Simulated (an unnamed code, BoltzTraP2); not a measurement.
## What limits the mobility in RbAgBr2 (invented, alpha-NaFeO2 type): linear response at Γ

unnamed code; DFT LDA, scalar-relativistic, plane waves, PAW.

The response to fields and displacements at Γ gives ε∞, the Born charges and the optical modes.

input.yaml

```yaml
crystal:
  lattice:
    - [2.1439487859, 1.2378094087, 7.0274466578]
    - [-2.1439487859, 1.2378094087, 7.0274466578]
    - [0.0, -2.4756188173, 7.0274466578]
  atoms:
    - { symbol: Rb, position: [1.0, 0.0, 0.0] }
    - { symbol: Ag, position: [0.5, 0.5, 0.5] }
    - { symbol: Br, position: [0.2322672203, 0.2322672203, 0.2322672203] }
    - { symbol: Br, position: [0.7677327797, 0.7677327797, 0.7677327797] }
kpoints:
  mp_grid: { grid: [9, 9, 9] }
hamiltonian:
  xc: lda
scf:
  occupations: { method: fixed }
output:
  eigenvalues: true
phonons:
  method: dfpt
  dielectric: true
  rigid_motions: translations
```

Command:

```sh
dft run input.yaml --threads 2 --pin off --max-ram 5120MiB --backend cpu --events-out ev --progress --plain --runs-dir out
```

Q: Predict the Born charge.

Neutrality makes the Born charges add up to zero. The most electronegative element, Br, alone carries negative charge. Symmetry leaves 3 kinds of site among the 4 atoms, and equivalent atoms share their principal values.

ε∞:

```
4.25 0.00 0.00
0.00 4.25 0.00
0.00 0.00 3.75
```

ε₀ (ions relaxed, fixed cell):

```
8.06 0.00 0.00
0.00 8.06 0.00
0.00 0.00 6.95
```

Born charge (rows field, columns displacement) (e), principal values of the symmetric part by kind of site:

| atom | atoms with these values | low | middle | high | mean |
| --- | --- | --- | --- | --- | --- |
| Rb1 | 1 | 1.06 | 1.06 | 1.56 | 1.23 |
| Ag2 | 1 | 0.83 | 1.56 | 1.56 | 1.32 |
| Br3 | 2 | -1.31 | -1.31 | -1.20 | -1.27 |

In full for Br3:

```
-1.31  0.00  0.00
 0.00 -1.31  0.00
 0.00  0.00 -1.20
```

Transverse modes. Lines of the infrared spectrum (strongest = 100):

| position (cm⁻¹) | label | IR intensity ((D/A)^2/amu), degenerate modes summed, relative |
| --- | --- | --- |
| 66 | Eu | 9.4 |
| 71 | A2u | 9.0 |
| 79 | Eg | 0.0 |
| 100 | Eu | 100 |
| 111 | A2u | 40 |
| 130 | A1g | 0.0 |

No LO-TO term; unit eigenvectors of the mass-weighted matrix. The modes at Γ (shares of kinetic energy by element, %):

| mode | frequency (cm⁻¹) | symmetry | Rb % | Ag % | Br % |
| --- | --- | --- | --- | --- | --- |
| 1 | 0.0 | - | 24 | 31 | 45 |
| 2 | 0.0 | - | 24 | 31 | 45 |
| 3 | 0.0 | - | 24 | 31 | 45 |
| 4 | 65.6 | Eu | 38 | 59 | 3 |
| 5 | 65.6 | Eu | 38 | 59 | 3 |
| 6 | 70.9 | A2u | 7 | 69 | 24 |
| 7 | 78.8 | Eg | 0 | 0 | 100 |
| 8 | 78.8 | Eg | 0 | 0 | 100 |
| 9 | 100.5 | Eu | 38 | 11 | 51 |
| 10 | 100.5 | Eu | 38 | 11 | 51 |
| 11 | 111.1 | A2u | 69 | 0 | 31 |
| 12 | 130.1 | A1g | 0 | 0 | 100 |

Displacements in mode 4 (65.6 cm⁻¹), the largest set to 1:
```
Rb1 -0.27 -0.90  0.00
Ag2  0.30  1.00  0.00
Br3 -0.06 -0.19  0.00
Br4 -0.06 -0.19  0.00
```

Displacements in mode 12 (130.1 cm⁻¹), the largest set to 1:
```
Rb1  0.00  0.00  0.00
Ag2  0.00  0.00  0.00
Br3  0.00  0.00 -1.00
Br4  0.00  0.00  1.00
```

Run time: 3 min on 2 threads of AMD EPYC 9R45 (Zen 5), shared host (unnamed code, DFPT phonons, LDA, RbAgBr2, 4 atoms, k-mesh 9×9×9, cutoff 420 eV).

[Launcher and loader lines and one remark on files are left out of these logs.]

[Logs are printed without paths, hosts, clocks, repeated set-up lines and the standing remarks that a program may print on its own settings, such as how far it seeks lower states.]

[Hosts, paths, dates, database ids (printed as entryN), source tags and the programs' standing remarks are cut or masked in the printed files.]
